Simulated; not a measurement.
# The 1T-PtTe2 bilayer (AA) between two gates, part 2 of 2

How do the bands of the 1T-PtTe2 bilayer (AA) follow a displacement field between two gates?

Plane-wave DFT, PBE-D3(BJ), built-in PAW.

So far. Step 6 (Gated layer, displacement field 2.71 V/nm): Of the bands kept, 2 cross the Fermi level on this path.

## 7. Gated layer, displacement field 3.62 V/nm

Input file input.yaml:

```yaml
crystal:
  lattice:
    - [4.0091513639, 0.0, 0.0]
    - [-2.004575682, 3.4720269288, 0.0]
    - [0.0, 0.0, 46.1754500283]
  atoms:
    - { symbol: Te, position: [0.6666666667, 0.3333333333, 0.4136397152] }
    - { symbol: Pt, position: [0.0, 0.0, 0.4442262737] }
    - { symbol: Te, position: [0.3333333333, 0.6666666667, 0.4736417183] }
    - { symbol: Te, position: [0.6666666667, 0.3333333333, 0.5263582817] }
    - { symbol: Pt, position: [0.0, 0.0, 0.5557737263] }
    - { symbol: Te, position: [0.3333333333, 0.6666666667, 0.5863602848] }
  periodic: [true, true, false]
  symmetry: { detect: true }
kpoints:
  mp_grid: { grid: [24, 24, 1] }
  band_path:
    path: [[0, 0, 0], [0.5, 0, 0], [0.33333333, 0.33333333, 0], [0, 0, 0]]
    npoints: 16
hamiltonian:
  xc: pbe
  dispersion: d3bj
scf:
  occupations: { method: fermi_dirac, width: 0.02585 }
  convergence: { dr2_threshold: 1.0e-10 }
output:
  forces: true
  eigenvalues: true
  dos: { projected: true, e_range: [-3, 3], de: 0.01 }
  write_potential: true
  write_density: true
  volumetric_format: npy
  elf: true
external_charges:
  - { charge: 0, barrier: 10, axis: 3, height: 30.575, sigma: 0.25 }
  - { charge: -0.02784, axis: 3, height: 32.075, sigma: 0.5 }
  - { charge: 0, barrier: 10, axis: 3, height: 15.6, sigma: 0.25 }
  - { charge: 0.02784, axis: 3, height: 14.1, sigma: 0.5 }
```

The run is started by

```bash
dft run input.yaml --threads 4 --pin off --max-ram 16384MiB --backend cpu --events-out ev --progress --plain --runs-dir out
```

It took 2.4 min on 4 threads of Arm Neoverse V1, shared host; peak memory 2.4 GiB.

Running mean over a fixed 2.7 Å (it still follows the layers) of the planar mean; beyond a gate it holds the 10 eV model barrier. Electron's electrostatic potential energy less the Fermi level against z:

```
z (Å)  electron's electrostatic potential energy less the Fermi level (eV)
    4                                                                 12.8
    5                                                                 12.8
    6                                                                 12.8
    7                                                                 12.8
    8                                                                 12.8
    9                                                                 12.8
   10                                                                 12.8
   11                                                                 12.8
   12                                                                 12.8
   13                                                                 12.8
   14                                                                 12.9
   15                                                                 10.4
   16                                                                 6.99
   17                                                                 3.24
   18                                                                 1.25
   19                                                                -2.77
   20                                                                -6.53
   21                                                                -6.63
   22                                                                -3.45
   23                                                                -1.09
   24                                                                -2.80
   25                                                                -6.37
   26                                                                -6.67
   27                                                                -3.64
   28                                                                 1.07
   29                                                                 3.29
   30                                                                 7.60
   31                                                                 11.7
   32                                                                 15.1
   33                                                                 15.5
   34                                                                 15.5
   35                                                                 15.5
   36                                                                 15.5
   37                                                                 15.5
   38                                                                 15.5
   39                                                                 15.5
   40                                                                 15.5
   41                                                                 15.5
   42                                                                 15.5
```

There is no gap.

## 8. Gated layer, displacement field -1.81 V/nm

input.yaml: that of step 7 with these lines changed.

```diff
@@ -35,4 +35,4 @@
   - { charge: 0, barrier: 10, axis: 3, height: 30.575, sigma: 0.25 }
-  - { charge: -0.02784, axis: 3, height: 32.075, sigma: 0.5 }
+  - { charge: 0.01392, axis: 3, height: 32.075, sigma: 0.5 }
   - { charge: 0, barrier: 10, axis: 3, height: 15.6, sigma: 0.25 }
-  - { charge: 0.02784, axis: 3, height: 14.1, sigma: 0.5 }
+  - { charge: -0.01392, axis: 3, height: 14.1, sigma: 0.5 }
```

Wall time 2.4 min (4 threads); peak memory 2.4 GiB; 9.5 min of CPU time.

The density of states has structure finer than the step of the table below, so its rows give means over 0.1 eV, whole bins alone (the curve runs from -3 to 1.99 eV). Peaks (eV: height): -2.91: 6.65, -2.13: 11.3, -1.56: 6.50, -1.47: 6.62, 0.16: 7.40, 0.83: 12.0, 1.68: 8.88.

Density of states against energy, zero at the Fermi level; means over each step:

```
energy (eV)  density of states (states/eV a cell)
       -2.9                                  5.77
       -2.8                                  5.18
       -2.7                                  4.52
       -2.6                                  4.92
       -2.5                                  4.83
       -2.4                                  5.06
       -2.3                                  4.52
       -2.2                                  4.93
       -2.1                                  7.84
       -2.0                                  4.03
       -1.9                                  3.94
       -1.8                                  3.97
       -1.7                                  4.25
       -1.6                                  5.30
       -1.5                                  5.06
       -1.4                                  5.26
       -1.3                                  4.06
       -1.2                                  3.22
       -1.1                                  2.98
       -1.0                                  2.86
       -0.9                                  2.19
       -0.8                                  2.43
       -0.7                                  2.05
       -0.6                                  2.76
       -0.5                                  1.12
       -0.4                                 0.452
       -0.3                                 0.385
       -0.2                                 0.282
       -0.1                                 0.348
        0.0                                  2.31
        0.1                                  3.70
        0.2                                  5.36
        0.3                                  4.13
        0.4                                  3.42
        0.5                                  2.86
        0.6                                  4.27
        0.7                                  3.72
        0.8                                  7.33
        0.9                                  2.02
        1.0                                  2.74
        1.1                                  3.31
        1.2                                  4.93
        1.3                                  5.25
        1.4                                  4.64
        1.5                                  3.30
        1.6                                  4.27
        1.7                                  6.48
        1.8                                  4.83
        1.9                                  2.02
```

There is no gap.

## 9. The series together

This step: plane-wave DFT, PBE-D3(BJ), built-in PAW; response to a displacement field between two gates.

The potential behind each gate is read from every run and counted from the uncharged case.

Numbers from this step:

```
electrostatic distance between the gates : 7.470 Å
geometric distance between the gates     : 17.98 Å
```

Electron's potential behind the upper gate less behind the lower, less the value without field. Table of step of the electron's potential energy between the gates by displacement field D/eps0:

```
displacement field D/eps0 (V/nm)  step of the electron's potential energy between the gates (eV)
                           -1.81                                                           -1.35
                            0.00                                                               0
                            0.90                                                           0.676
                            1.81                                                            1.35
                            2.71                                                            2.03
                            3.62                                                            2.70
```

By hand: 3.62 V/nm over the 17.98 Å between the sheets would give 6.51 V in vacuum; the run has 2.70 V, as over 7.47 Å.

## 10. A changed input

This step: plane-wave DFT, PBE-D3(BJ), built-in PAW.

An input spoilt on purpose, to show how the run answers: it repeats the earlier run at 0.905 V/nm with crystal.atoms[2].position to [0.0, 0.0, 0.55577373], and scf.max_iter set to 50.

input.yaml: that of step 8 with these lines changed.

```diff
@@ -8,3 +8,3 @@
     - { symbol: Pt, position: [0.0, 0.0, 0.4442262737] }
-    - { symbol: Te, position: [0.3333333333, 0.6666666667, 0.4736417183] }
+    - { symbol: Te, position: [0.0, 0.0, 0.55577373] }
     - { symbol: Te, position: [0.6666666667, 0.3333333333, 0.5263582817] }
@@ -25,2 +25,3 @@
   convergence: { dr2_threshold: 1.0e-10 }
+  max_iter: 50
 output:
@@ -28,3 +29,2 @@
   eigenvalues: true
-  dos: { projected: true, e_range: [-3, 3], de: 0.01 }
   write_potential: true
@@ -32,7 +32,6 @@
   volumetric_format: npy
-  elf: true
 external_charges:
   - { charge: 0, barrier: 10, axis: 3, height: 30.575, sigma: 0.25 }
-  - { charge: 0.01392, axis: 3, height: 32.075, sigma: 0.5 }
+  - { charge: -0.00696, axis: 3, height: 32.075, sigma: 0.5 }
   - { charge: 0, barrier: 10, axis: 3, height: 15.6, sigma: 0.25 }
-  - { charge: -0.01392, axis: 3, height: 14.1, sigma: 0.5 }
+  - { charge: 0.00696, axis: 3, height: 14.1, sigma: 0.5 }
```

Run time: 0.03 s. Hardware: 4 threads; peak memory 0.035 GiB.

The program refused the input before any cycle.

The program's message: “Error: atoms 2 (Te) and 4 (Pt) coincide: fractional positions [0.0, 0.0, 0.55577373] and [0.0, 0.0, 0.5557737263] are 1.71e-7 Å apart, within the symmetry tolerance 1e-5 (fractional) on every axis — r …”

The fault put into the input: atoms that overlap.

## 11. A changed input

Another changed input: it repeats the earlier run at 0.905 V/nm with accuracy to medium, scf.mixing.algorithm to msr1 and scf.mixing.beta to 0.1.

input.yaml: that of step 10 with these lines changed.

```diff
@@ -8,3 +8,3 @@
     - { symbol: Pt, position: [0.0, 0.0, 0.4442262737] }
-    - { symbol: Te, position: [0.0, 0.0, 0.55577373] }
+    - { symbol: Te, position: [0.3333333333, 0.6666666667, 0.4736417183] }
     - { symbol: Te, position: [0.6666666667, 0.3333333333, 0.5263582817] }
@@ -25,3 +25,3 @@
   convergence: { dr2_threshold: 1.0e-10 }
-  max_iter: 50
+  mixing: { algorithm: msr1, beta: 0.1 }
 output:
@@ -37 +37,2 @@
   - { charge: 0.00696, axis: 3, height: 14.1, sigma: 0.5 }
+accuracy: medium
```

The job ended after 2.2 min (4 threads; peak memory 2.1 GiB).

This step gave:

* energy at zero smearing: -52970.6919 eV
* potential beyond the upper barrier and gate, less the barrier, from the Fermi level: 4.5 eV

Electronic bands along the path, in eV, zero at the Fermi level:

```
  point  band 47  band 48  band 49  band 50  band 51  band 52  band 53  band 54
      Γ    -0.99    -0.54    -0.54     0.30     1.33     1.33     1.98     1.98
halfway    -1.67    -1.55    -1.17    -0.58    -0.02     0.86     1.32     1.80
      M    -3.09    -2.75    -2.47    -1.48     0.58     0.86     1.48     1.98
halfway    -2.81    -2.44    -2.08    -1.63     0.38     0.62     0.88     1.80
      K    -2.59    -2.59    -2.03    -2.02     0.02     0.03     1.51     1.51
halfway    -1.70    -1.62    -1.42    -0.77     0.40     0.66     0.72     1.79
      Γ    -0.99    -0.54    -0.54     0.30     1.33     1.33     1.98     1.98
```

```
                                                                                quantity  this run  earlier run  difference
potential beyond the upper barrier and gate, less the barrier, from the Fermi level (eV)       4.5          4.5           0
```

Nothing in the table moves by 0.01 in its unit.

## 12. What came out

| Property | Result |
| --- | --- |
| gap with uncharged gates | none |
| electrostatic distance between the gates | 7.47 Å |
| geometric distance between the gates | 18.0 Å |
| gap at 3.62 V/nm | none |

The stack has no gap, with or without a field of 3.6 V/nm. The layers screen the field: the voltage is that of a vacuum gap 10.5 Å narrower than the real distance. The gates are charged sheets behind model barriers, not atoms. Gaps are the smaller of those on the path and on the mesh; band edges between these points would make them smaller still. The main runs have no spin polarisation; a magnetic state could lie lower and would change these results. Spin-orbit coupling is left out, which matters for the bands of elements this heavy. After relaxation neighbouring layers come as close as 2.4 Å along the normal, so they are bonded in part and no longer a van der Waals stack.

[Logs are printed without paths, hosts, clocks, repeated set-up lines and the standing remarks that a program may print on its own settings, such as how far it seeks lower states.]

[Hosts, paths, dates, database ids (printed as entryN), source tags and the programs' standing remarks are cut or masked in the printed files.]

[Maps of the electrostatic potential energy from the program leave out the sawtooth potential of an applied field or a dipole correction, so their vacuum need not be flat; planar profiles and work functions include it.]

[The density of states shown here was stored with 400 of the rows of the run's finer table, so its peaks can read low, often by over a quarter, or be missed, and its means over a window can be off by a tenth or more.]
